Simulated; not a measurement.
## Screened interactions in PtCl2 (1T sheet)

Aim: U, U′ and J for the Pt eg shell of PtCl2 (1T sheet).

Main program and level: unnamed code; non-magnetic LDA, then constrained RPA, plane waves, PAW.

### 1. Set-up

The cell holds 3 atoms: 1 Pt and 2 Cl. Its edges and angles: a = 3.621 Å, b = 3.621 Å, c = 30.182 Å, α = 90.0°, β = 90.0°, γ = 120.0°. Vacuum lies along c.

The structure was relaxed with LDA. The structure was generated from a model, not taken from a measurement. The runs that relaxed it are not among those shown. The program's search for lower electronic states was switched off, so nothing shows that the state found is the lowest. Spin-orbit coupling is left out unless a step names it. The default PAW set here is soft_2. Its files were made with PBE. The Coulomb interaction is cut off across the vacuum.

### 2. LDA bands and orbital weights

This step: DFT, LDA, plane waves, PAW.

The input, input.yaml:

```yaml
crystal:
  lattice:
    - [0.0, -2.56077343, 2.56077343]
    - [2.56077343, 0.0, -2.56077343]
    - [17.42582784, 17.42582784, 17.42582784]
  atoms:
    - { symbol: Pt, position: [0.0, 0.0, 0.3179203343] }
    - { symbol: Cl, position: [0.3333333333, 0.6666666667, 0.3608009691] }
    - { symbol: Cl, position: [0.6666666667, 0.3333333333, 0.2750396995] }
  periodic: [true, true, false]
kpoints:
  mp_grid: { grid: [6, 6, 1] }
  band_path:
    path:
      - [0.0, 0.0, 0.0]
      - [0.5, 0.0, 0.0]
      - [0.33333333, 0.33333333, 0.0]
      - [0.0, 0.0, 0.0]
    npoints: 10
hamiltonian:
  xc: lda
scf:
  occupations: { method: gaussian, width: 0.08 }
  n_extra_bands: 19
  max_iter: 150
  lower_state_search: "off"
output:
  eigenvalues: true
  forces: true
  stress: true
  fatbands: true
  write_density: true
  write_potential: true
  elf: true
  volumetric_format: npy
```

Command:

```sh
> dft run input.yaml --threads 4 --pin off --max-ram 14745MiB --backend cpu --events-out ev --progress --plain --runs-dir out
```

Numbers of over 12 decimals in the logs are rounded to 6 here.

The program printed:

```text
scf.n_extra_bands = 19 over 16 filled bands (N_el = 32.0): the run solves 35 bands
Engine: dft, aarch64-unknown-linux-gnu
Pseudopotentials: kind: paw
Pseudopotential: Pt, paw, valence charge 18, recommended cutoff 420 eV (normal), Pt.paw
Pseudopotential: Cl, paw, valence charge 7, recommended cutoff 420 eV (normal), Cl.paw
Functional definition: SPW92
  exchange = slater_x
  correlation = pw_c
Crystal: 3 atoms, lattice volume = 342.813 Å³
Basis set: ecut = 420 eV, 6617 PW (Γ)
Bands: 35, of which v1, the nominal top of the filled ones, is band 16 counted from 1 (15 counted from 0)
Symmetry: 12 space group operations
Space group: P-3m1 (ITA 164), of the structure as read, at distance tolerance 7.0e-5 Å
k-points: 7 of 36
Non-local potential: Pt, projectors of the file, l = 0: 3, l = 1: 2, l = 2: 2, l = 3: 1
Non-local potential: Cl, projectors of the file, l = 0: 2, l = 1: 2, l = 2: 2
PAW form: soft (Blöchl's): semilocal exchange-correlation on the pseudo side does not see the compensation charge
PAW frozen core: Pt, regenerated for the run's functional, and the local potential with it (the file was generated under x = pbe(κ = 0.804, μ = 0.219515), c = pbe(β = 0.066725))
PAW frozen core: Cl, regenerated for the run's functional, and the local potential with it (the file was generated under x = pbe(κ = 0.804, μ = 0.219515), c = pbe(β = 0.066725))
PAW one-centre angular grid: Pt, 590 points (default); XC on 64 Gauss nodes
PAW one-centre angular grid: Cl, 110 points (default); XC on 64 Gauss nodes
Initial density: superposition of atomic densities (neutral atoms: chi_scale 0, normalization atom), corrected by the library's trained network
Initial wavefunctions: pseudopotential atomic-orbital guess
Functional: x = slater, c = lda
SCF iter   1: F=—  HF=-14332.852672 eV  |F-HF|=—  |Δ(HF+E_count)|=         —  Δρ=4.14e-3  dr2=4.59e-2  ethr=1.77e-3  ⟨swp⟩=10.4  Hψ=1806  notcnv=0  defer=67
preconditioner: auto → LDOS  [insulator: Δε(μ)=0.229 eV  Ē_g=14.223 eV  σ=0.080 eV  W_gap=0.68  n_scr=16 (ndim 8)  ℏωp=9.8 eV  f_vac=0.798  D(μ)=5.44/eV (n_scr^D=16)  ε∞_Penn≈1.5  β→1.0]
SCF iter   2: F=—  HF=-14332.840741 eV  |F-HF|=—  |Δ(HF+E_count)|=   1.19e-2  Δρ=1.22e-3  dr2=1.03e-2  ethr=1.44e-4  ⟨swp⟩=3.7  Hψ=539  notcnv=0  defer=83
SCF iter   3: F=—  HF=-14332.840021 eV  |F-HF|=—  |Δ(HF+E_count)|=   7.20e-4  Δρ=1.07e-3  dr2=4.55e-3  ethr=3.23e-5  ⟨swp⟩=3.0  Hψ=338  notcnv=0  defer=83
SCF iter   4: F=—  HF=-14332.839141 eV  |F-HF|=—  |Δ(HF+E_count)|=   8.80e-4  Δρ=5.39e-4  dr2=1.95e-3  ethr=1.42e-5  ⟨swp⟩=2.6  Hψ=263  notcnv=0  defer=83
SCF iter   5: F=—  HF=-14332.838996 eV  |F-HF|=—  |Δ(HF+E_count)|=   1.46e-4  Δρ=3.75e-4  dr2=7.45e-4  ethr=6.09e-6  ⟨swp⟩=2.6  Hψ=256  notcnv=0  defer=83
SCF iter   6: F=—  HF=-14332.839009 eV  |F-HF|=—  |Δ(HF+E_count)|=   1.28e-5  Δρ=2.02e-4  dr2=2.32e-4  ethr=2.33e-6  ⟨swp⟩=2.0  Hψ=200  notcnv=0  defer=83
SCF iter   7: F=—  HF=-14332.839031 eV  |F-HF|=—  |Δ(HF+E_count)|=   2.18e-5  Δρ=2.95e-5  dr2=2.61e-6  ethr=7.26e-7  ⟨swp⟩=2.4  Hψ=279  notcnv=0  defer=83
SCF iter   8: F=—  HF=-14332.839153 eV  |F-HF|=—  |Δ(HF+E_count)|=   1.22e-4  Δρ=9.97e-6  dr2=2.70e-7  ethr=8.17e-9  ⟨swp⟩=3.4  Hψ=448  notcnv=0  defer=83
SCF iter   9: F=-14332.839153 eV  HF=-14332.839153 eV  |F-HF|=1.20e-8  |Δ(HF+E_count)|=   1.99e-8  Δρ=2.18e-6  dr2=1.43e-8  ethr=3.13e-10  ⟨swp⟩=31.0  Hψ=3143  notcnv=0
SCF 1 converged in 9 iterations: F = -14332.839153 eV  dr2 = 1.43e-8
  greatest PAW one-centre occupation: 1.000 electrons in one spin orbital (limit 2), on the Pt atom at site 0 (counted from 0), in its partial waves of l = 0
NSCF: frozen V_eff on 31 k-points
WARN: The output density's exchange-correlation potential varies sharply where the density is thin. Do not read a vacuum level from v_tot or v_xc, or from such a field of the output density. On a cell that repeats whose density bears no net charge and no dipole along the vacuum's axis use v_es (v_loc + v_h of the components); under efield.dipole_correction with no amplitude use v_es + v_field, which holds any externa [...]
SCF converged after 9 iterations
Free energy (F): -14332.839153 eV
Harris-Foulkes:  -14332.839153 eV  (|F-HF|=1.20e-8)
Internal energy: -14332.821458 eV  (E = F + TS)
E sigma→0 (E₀):  -14332.830306 eV
Entropy (-TS):   -0.017695 eV (-5.898 meV/atom)
Fermi energy:    -5.323708 eV
--- Per-component energies (eV) ---
  E_band       = -831.733454
  E_kinetic    = 960.422212
  E_local      = -54968.305945  (includes V_loc(G=0)·N_el)
  E_nonlocal   = 270.474477
  E_hartree    = 26869.820633
  E_xc         = -469.785577
  E_vxc        = -542.463698  (∫ρ·V_xc dr)
  E_paw        = -10428.530785  (= ΣΔE_a)
  E_vpaw       = -291.499564  (= ΣTr[D̂ρ^β])
  E_aug_tail   = 0.000392  (compensation charges beyond the density's cutoff)
  E_ewald      = 23432.238282
  E_core_change = 0.844853  (= ΣΔE_core)
  E_smearing   = -0.017695  (= −TS)
  E_closure    = -0.000000  (closes the sum)
  Σ components = -14332.839153   (vs F -14332.839153, Δ=0.00e0)
--- Forces (eV/Å), atoms counted from 1 ---
  atom   1  Pt    -0.00000000     0.00000000    -0.00000000
  atom   2  Cl    -0.00060546    -0.00060546    -0.00060546
  atom   3  Cl     0.00060546     0.00060546     0.00060546
  max |Σ_I F_I| component: 1.84e-17 eV/Å
--- 2D stress c σ (N/m, compression-positive) ---
        0.003538      -0.001769      -0.001769
       -0.001769       0.003538      -0.001769
       -0.001769      -0.001769       0.003538
  P = ½ c Tr σ = 0.0053 N/m
--- Band table (eV; the first three rows and the last of 7) ---
  k-point 0: bands = [... 12 lower, -8.3865, -8.3865, -7.4317, -4.9222, -4.9222, -2.7764, -1.1643 (-1.1643°), -0.4130 (-0.4154°), ... 15 higher]
  k-point 1: bands = [... 12 lower, -8.1620, -7.7470, -7.0949, -5.5065, -5.0914, -1.9588, -0.3736 (-0.3737°), 0.0808 (0.0772°), ... 15 higher]
  k-point 2: bands = [... 12 lower, -8.2139, -7.5451, -7.2032, -5.4278, -5.1043, -1.5210, -0.2346 (-0.2346°), 0.9937 (0.9933°), ... 15 higher]
  k-point 6: bands = [... 12 lower, -8.0074, -7.2835, -7.2835, -5.3546, -5.3546, -1.0070, 1.9199, 1.9199, ... 15 higher]
  ° read free of the cell's end (the report's vacuum.weakly_bound_levels)
  °? not known for the slab's own: over its row's bound_up_to_ev there, or no deeper under its free states than its continued_xc_part_ev in size
```

Wall time 7.6 s (4 threads of Arm Neoverse V1, shared host); peak memory 0.61 GiB; 29 s of CPU time.

Reading the cycles: dr2 is the Hartree energy of the density residual (eV), the measure of convergence; HF is the Harris–Foulkes estimate of the energy, which meets the free energy F at convergence.

The electronic bands at the labelled points (eV, zero at the Fermi level):

| point | band 13 | band 14 | band 15 | band 16 | band 17 | band 18 | band 19 | band 20 |
| --- | --- | --- | --- | --- | --- | --- | --- | --- |
| Γ | -3.06 | -3.06 | -2.11 | 0.40 | 0.40 | 2.55 | 4.16 | 4.91 |
| halfway | -2.85 | -2.22 | -1.73 | -0.31 | 0.17 | 3.90 | 4.94 | 5.76 |
| M | -2.95 | -2.37 | -2.23 | 0.32 | 0.35 | 3.49 | 5.01 | 7.17 |
| halfway | -2.65 | -2.22 | -2.09 | 0.04 | 0.21 | 3.92 | 5.91 | 7.53 |
| K | -2.68 | -1.96 | -1.96 | -0.03 | -0.03 | 4.32 | 7.24 | 7.24 |
| halfway | -2.65 | -2.09 | -1.86 | -0.14 | -0.12 | 4.14 | 5.60 | 5.66 |
| Γ | -3.06 | -3.06 | -2.11 | 0.40 | 0.40 | 2.55 | 4.16 | 4.91 |

Of the projections kept (Pt 5d, Cl 3p), the largest for each band there; the rest of the weight can lie on other orbitals:

| point | band 13 | band 14 | band 15 | band 16 | band 17 | band 18 | band 19 | band 20 |
| --- | --- | --- | --- | --- | --- | --- | --- | --- |
| Γ | Pt 5d 0.99 | Pt 5d 0.99 | Pt 5d 0.73 | Cl 3p 0.51 | Cl 3p 0.51 | Cl 3p 0.17 | - | - |
| M | Pt 5d 0.85 | Pt 5d 1.00 | Pt 5d 0.91 | Pt 5d 0.57 | Pt 5d 0.51 | Cl 3p 0.24 | Cl 3p 0.01 | - |
| K | Pt 5d 0.98 | Pt 5d 0.78 | Pt 5d 0.78 | Pt 5d 0.56 | Pt 5d 0.56 | Cl 3p 0.27 | Pt 5d 0.01 | Pt 5d 0.01 |
| Γ | Pt 5d 0.99 | Pt 5d 0.99 | Pt 5d 0.73 | Cl 3p 0.51 | Cl 3p 0.51 | Cl 3p 0.17 | - | - |

ELF in the ca plane at fractional y = 0.333, with atoms of Cl within 0.2 Å of it. It is the smooth field of the valence electrons, not physical close to the nuclei.

Values, 5 rows by 16 columns, each cell a mean:
```
0.00 0.00 0.00 0.00 0.00 0.10 0.63 0.80 0.44 0.13 0.17 0.06 0.00 0.00 0.00 0.00
0.00 0.00 0.00 0.00 0.00 0.19 0.80 0.62 0.64 0.05 0.02 0.01 0.00 0.00 0.00 0.00
0.00 0.00 0.00 0.00 0.00 0.11 0.65 0.80 0.47 0.12 0.16 0.06 0.00 0.00 0.00 0.00
0.00 0.00 0.00 0.00 0.00 0.01 0.14 0.28 0.26 0.30 0.55 0.25 0.02 0.00 0.00 0.00
0.00 0.00 0.00 0.00 0.00 0.01 0.11 0.23 0.26 0.30 0.58 0.26 0.02 0.00 0.00 0.00
```
Columns run along c (16.0 Å, from fractional 0.03 to 0.56 of the cell), rows up along a (3.6 Å). Atoms in or near the plane, at fractional coordinates: Cl at (0.28, 0.67).

Electrostatic potential energy in the ca plane at fractional y = 0.333, with atoms of Cl within 0.2 Å of it. With pseudopotentials it is smooth inside the atoms' cores, unlike the true potential.

Ten even steps from '0' (-30 eV) to '9' (0 eV), each cell a mean:
```
99999999999999999987557888899999999999999999
99999999999999999961002789999999999999999999
99999999999999999940000589999999999999999999
99999999999999999950000689999999999999999999
99999999999999999984114788999999999999999999
99999999999999999998777778888999999999999999
99999999999999999999988666777899999999999999
99999999999999999999987656777899999999999999
99999999999999999999888767788999999999999999
```
Columns run along c (16.0 Å, from fractional 0.03 to 0.56 of the cell; values clipped at the 3rd and 97th percentile), rows up along a (3.6 Å). Atoms in or near the plane, at fractional coordinates: Cl at (0.28, 0.67).

### 3. Constrained RPA: Pt eg, bands v1 to c1, 6×6×1 mesh, medium accuracy

Constrained RPA screens the interaction with every transition except those inside the target bands, which a later many-body model would treat itself.

This step: constrained RPA on LDA, plane waves, PAW.

input.yaml, the sections that differ from step 2:

```yaml
kpoints:
  mp_grid: { grid: [6, 6, 1] }
output:
  crpa:
    kmesh: [6, 6, 1]
    target_bands: [v1, c1]
    projections: [{ species: Pt, l: d, shell: 5, orbitals: [dz2, dx2-y2] }]
  local_orbitals:
    kmesh: [12, 12, 1]
    orbitals: [{ species: Pt, l: d, shell: 5, orbitals: [dz2, dx2-y2] }]
    window: { bands: [v1, c1] }
    seedname: lo
# crystal, hamiltonian, scf: as in step 2
```

The program printed:

```text
[...]
Crystal: 3 atoms, lattice volume = 342.813 Å³
Basis set: ecut = 420 eV, 6617 PW (Γ)
Bands: 35, of which v1, the nominal top of the filled ones, is band 16 counted from 1 (15 counted from 0)
Symmetry: 12 space group operations
[...]
k-points: 7 of 36
[...]
SCF iter   1: F=—  HF=-14332.852801 eV  |F-HF|=—  |Δ(HF+E_count)|=         —  Δρ=4.14e-3  dr2=4.59e-2  ethr=1.77e-3  ⟨swp⟩=10.4  Hψ=1806  notcnv=0  defer=67
[...]
SCF iter   9: F=-14332.839153 eV  HF=-14332.839153 eV  |F-HF|=1.94e-8  |Δ(HF+E_count)|=   3.64e-9  Δρ=2.05e-6  dr2=1.07e-8  ethr=3.13e-10  ⟨swp⟩=20.4  Hψ=2170  notcnv=0
SCF 1 converged in 9 iterations: F = -14332.839153 eV  dr2 = 1.07e-8
[...]
NSCF: frozen V_eff on 22 k-points
[...]
cRPA screening: q 1/36
cRPA screening: q 2/36
cRPA screening: q 8/36 (q-point 3)
cRPA screening: q 14/36 (q-point 4)
cRPA screening: q 17/36 (q-point 8)
cRPA screening: q 23/36 (q-point 9)
cRPA screening: q 35/36 (q-point 15)
SCF converged after 9 iterations
Free energy (F): -14332.839153 eV
[...]
Internal energy: -14332.821458 eV  (E = F + TS)
E sigma→0 (E₀):  -14332.830306 eV
Entropy (-TS):   -0.017695 eV (-5.898 meV/atom)
Fermi energy:    -5.323765 eV
[...]
--- Band table (eV; the first three rows and the last of 7) ---
  k-point 0: bands = [... 12 lower, -8.3865, -8.3865, -7.4317, -4.9223, -4.9223, -2.7765, -1.1644, -0.4131, ... 15 higher]
  k-point 1: bands = [... 12 lower, -8.1621, -7.7470, -7.0950, -5.5066, -5.0915, -1.9588, -0.3736, 0.0807, ... 15 higher]
  k-point 2: bands = [... 12 lower, -8.2140, -7.5451, -7.2033, -5.4279, -5.1044, -1.5211, -0.2346, 0.9937, ... 15 higher]
  k-point 6: bands = [... 12 lower, -8.0075, -7.2835, -7.2835, -5.3547, -5.3547, -1.0071, 1.9199, 1.9199, ... 15 higher]
  the weakly bound empty levels are not read free of the cell's end (no_gap_told)
--- cRPA (band scheme, projected local orbitals): target bands 16..17 (1-based), 2 Wannier function(s), 6×6×1 mesh, 34 bands' worth read of 39 solved, ecut_chi 136.0 eV, v(q+G=0) probe_charge, pair densities all_electron ---
  bands read: the sum over 34 bands ends inside a degenerate multiplet in 2 slots, whose members it reads at an even weight; the widest, k=14: bands 34 to 35 (counted from 1) at 1/2 each
  χ-basis size per q: N_G = 1212..1262
  window electrons = 2.0000, filled by tetrahedron_uncorrected; constrained ε̄⁻¹(q = 0, 0) head = 0.664146; min gauge Gram eig = 0.4277
  Kanamori averages over each shell's own Wannier functions (sites counted from 0, functions from 1):
    Site 0, 5D, 2 of 5 d orbitals (Wannier functions 1, 2; wannier90's mr 1, 4):
      screened: U = 2.9143 eV, U' = 2.4164 eV, J = 0.2490 eV
      screened, to within: U = 8.6e-3 eV, U' = 8.6e-3 eV, J = 3.5e-4 eV
      bare: V = 9.2199 eV, V' = 8.3083 eV, J = 0.4558 eV
  Hermiticity witness max|P − P†| over intra, direct and exchange elements: 5.33e-15 eV (screened), 1.52e-17 eV (bare)
  Reality witness max|Im| over intra, direct and exchange elements: 1.43e-14 eV (screened), 8.05e-17 eV (bare)
```

Elapsed: 2.2 min, on 4 threads; peak memory 1.8 GiB; 8.5 min of CPU time.

Numbers from this step:

| Property | Result |
| --- | --- |
| U | 2.914 eV |
| U prime (inter-orbital) | 2.416 eV |
| J | 0.2490 eV |
| bare V | 9.220 eV |
| bare J | 0.4558 eV |
| stated bound on U | 0.008551 eV |
| U over bare V | 0.3161 |
| electrons in the window | 2.000 |
| head of the constrained inverse dielectric matrix | 0.6641 |
| least eigenvalue of the projection's overlap | 0.4277 |
| target functions | 2 |
| bands in the sums | 34 |
| r.m.s. miss of the model bands | 1.08e-4 eV |
| width of the target bands | 0.7115 eV |
| weight of the projected orbitals in the window | 0.5297 |

On the Pt eg shell, screening brings the on-site interaction from 9.2 eV down to U = 2.91 eV.

Kanamori averages over each shell's functions. Crpa shells, by row:

| site | element | shell | orbitals | U (eV) | U' (eV) | J (eV) | bare V (eV) | bare V' (eV) | bare J (eV) | bound on U (eV) |
| --- | --- | --- | --- | --- | --- | --- | --- | --- | --- | --- |
| 1 | Pt | 5D | 2 | 2.914 | 2.416 | 0.249 | 9.22 | 8.308 | 0.4558 | 0.008551 |

Density-density elements U_iijj, eV. U matrix, by row:

| orbital | Pt1 dz2 | Pt1 dx2-y2 |
| --- | --- | --- |
| Pt1 dz2 | 2.914 | 2.416 |
| Pt1 dx2-y2 | 2.416 | 2.914 |

Exchange elements U_ijji, eV. J matrix, by row:

| orbital | Pt1 dz2 | Pt1 dx2-y2 |
| --- | --- | --- |
| Pt1 dz2 | - | 0.249 |
| Pt1 dx2-y2 | 0.249 | - |

Projected local orbitals of the target window. Electronic bands along the path, in eV, zero at the Fermi level; # counts the bands kept:

| point | #1 | #2 |
| --- | --- | --- |
| Γ | 0.40 | 0.40 |
| halfway | -0.31 | 0.17 |
| M | 0.32 | 0.35 |
| halfway | 0.04 | 0.21 |
| K | -0.03 | -0.03 |
| halfway | -0.14 | -0.12 |
| Γ | 0.40 | 0.40 |

The same for Kohn-Sham, solved directly:

| point | #1 | #2 |
| --- | --- | --- |
| Γ | 0.40 | 0.40 |
| M | 0.32 | 0.35 |
| K | -0.03 | -0.03 |
| Γ | 0.40 | 0.40 |

The first set of electronic bands as a text plot (rows in eV):

```
    0.4 |***                                                 ****
    0.4 |                   **
    0.3 | ****            *****
    0.3 |               **     *                           *****
    0.3 |     **          **   ***
    0.2 |             **          *
    0.2 |       **              ** *
    0.2 |         ****              *
    0.1 |               **                   **          **
    0.1 |   **                    *  *         ***
    0.1 |
    0.1 |                             **   **              **
    0.0 |                          *
    0.0 |                               *         **  ***
    0.0 |             **            *    **
   -0.1 |                            *  *
   -0.1 |                             **
   -0.1 |     **                           **       **
   -0.1 |                                    **     **   **
   -0.2 |                                      *****
   -0.2 |           **
   -0.2 |                                             ***
   -0.3 |       **
   -0.3 |         **
         Γ                   M           K                      Γ
```

Onsite levels, by row:

| orbital | level less Fermi level (eV) |
| --- | --- |
| Pt1 dz2 | 0.0535 |
| Pt1 dx2-y2 | 0.0535 |

Largest distinct elements between sites. Hoppings, by row:

| from | to | cell | distance (Å) | t (eV) |
| --- | --- | --- | --- | --- |
| Pt1 dx2-y2 | Pt1 dx2-y2 | -2 -2 0 | 7.243 | 0.1003 |
| Pt1 dz2 | Pt1 dz2 | -2 0 0 | 7.243 | 0.0752 |
| Pt1 dz2 | Pt1 dx2-y2 | -2 0 0 | 7.243 | 0.0435 |
| Pt1 dx2-y2 | Pt1 dx2-y2 | 0 -2 0 | 7.243 | 0.025 |
| Pt1 dz2 | Pt1 dz2 | 1 -1 0 | 6.273 | 0.0134 |
| Pt1 dz2 | Pt1 dz2 | 1 1 0 | 3.621 | -0.013 |
| Pt1 dx2-y2 | Pt1 dx2-y2 | 1 2 0 | 6.273 | 0.0104 |
| Pt1 dx2-y2 | Pt1 dx2-y2 | -1 0 0 | 3.621 | -0.0097 |
| Pt1 dx2-y2 | Pt1 dx2-y2 | -3 -3 0 | 10.86 | 0.0093 |
| Pt1 dz2 | Pt1 dz2 | 3 0 0 | 10.86 | 0.0065 |
| Pt1 dx2-y2 | Pt1 dz2 | 0 -1 0 | 3.621 | -0.0056 |
| Pt1 dx2-y2 | Pt1 dz2 | -2 -1 0 | 6.273 | 0.0052 |

(Part 1 of 2 ends here.)

[Paths, hosts, dates, memory and timing lines, banners, echoed tables and standing remarks are left out of the program output.]

[Logs are printed without paths, hosts, clocks, repeated set-up lines and the standing remarks that a program may print on its own settings, such as how far it seeks lower states.]

[Runs of the session that timed out or met a known fault of the program may be left out.]

[Hosts, paths, dates, database ids (printed as entryN), source tags and the programs' standing remarks are cut or masked in the printed files.]
